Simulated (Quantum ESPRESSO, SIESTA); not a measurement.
# zincblende SiC: pressure against volume, fitted and tested on a withheld row

System: zincblende SiC, 1 Si and 1 C in the cell, space group F-43m.

Method: Kohn-Sham DFT, PBEsol, GBRV 1.5 ultrasoft pseudopotentials, plane waves (Quantum ESPRESSO 7.5). Settings shared by all rows: setting pp gbrv-pbesol-1.5, setting xc PBEsol, setting ecut 50, setting ecutrho 300, setting stress on, setting alpha 0.7, setting mix plain, setting width 0.01, setting sym 1, setting ε 1.00e-8, setting k (9, 9, 9), 9×9×9 k-mesh.

Each row is one run; the cell is scaled evenly and the fractional positions agree within 0.0002.

Computed values, one withheld (times on 2 MPI ranks of Arm Neoverse N1, shared host):

```
volume (Å³/atom)  pressure (GPa)   time
          9.6632           17.04  4.2 s
          9.8732           11.14  4.2 s
          10.083            5.80  4.3 s
          10.293            0.96  5.7 s
          10.503           -3.42  5.7 s
          10.713           -7.38  5.7 s
          10.924               ?  5.8 s
          11.134          -14.21  5.8 s
          11.344          -17.15  5.8 s
```

Q: Fit the rows given and predict the pressure at volume = 10.924 Å³/atom.

**Law.** The bulk modulus is B = −dP/d ln V, and it changes with volume, so the pressure is fitted as a parabola in u = ln(V/10.503). In symbols, P = c0 + c1 u + c2 u², with pressure in GPa.

**Fit.** Least squares on 8 rows gives c0 = -3.4309, c1 = -210.006 and c2 = 421.532.

```
volume (Å³/atom)          u  computed      fit  computed − fit
          9.6632  -0.083336     17.04   16.998           0.042
          9.8732  -0.061837     11.14   11.167          -0.027
          10.083   -0.04081      5.80    5.842          -0.042
          10.293  -0.020197      0.96    0.983          -0.023
          10.503          0     -3.42   -3.431           0.011
          10.713   0.019797     -7.38   -7.423           0.043
          11.134   0.058343    -14.21  -14.248           0.038
          11.344   0.077028    -17.15  -17.106          -0.044
```

At V = 10.503, where u = 0, the slope gives B = −dP/d ln V = 210 GPa. The fit crosses zero pressure at u = -0.0158, V = 10.34 Å³/atom.

**Prediction.** At volume = 10.924 Å³/atom, u = 0.039301, so the law predicts -11.033 GPa. The computed value is -10.97 GPa, 0.063 above the prediction (0.6 % of it). The row lies between fitted rows, so this is an interpolation. The miss is 1.8 times the rms residual of the fit, 0.036.

[Logs are printed without paths, hosts, clocks, repeated set-up lines and the standing remarks that a program may print on its own settings, such as how far it seeks lower states.]

[Hosts, paths, dates, database ids (printed as entryN), source tags and the programs' standing remarks are cut or masked in the printed files.]
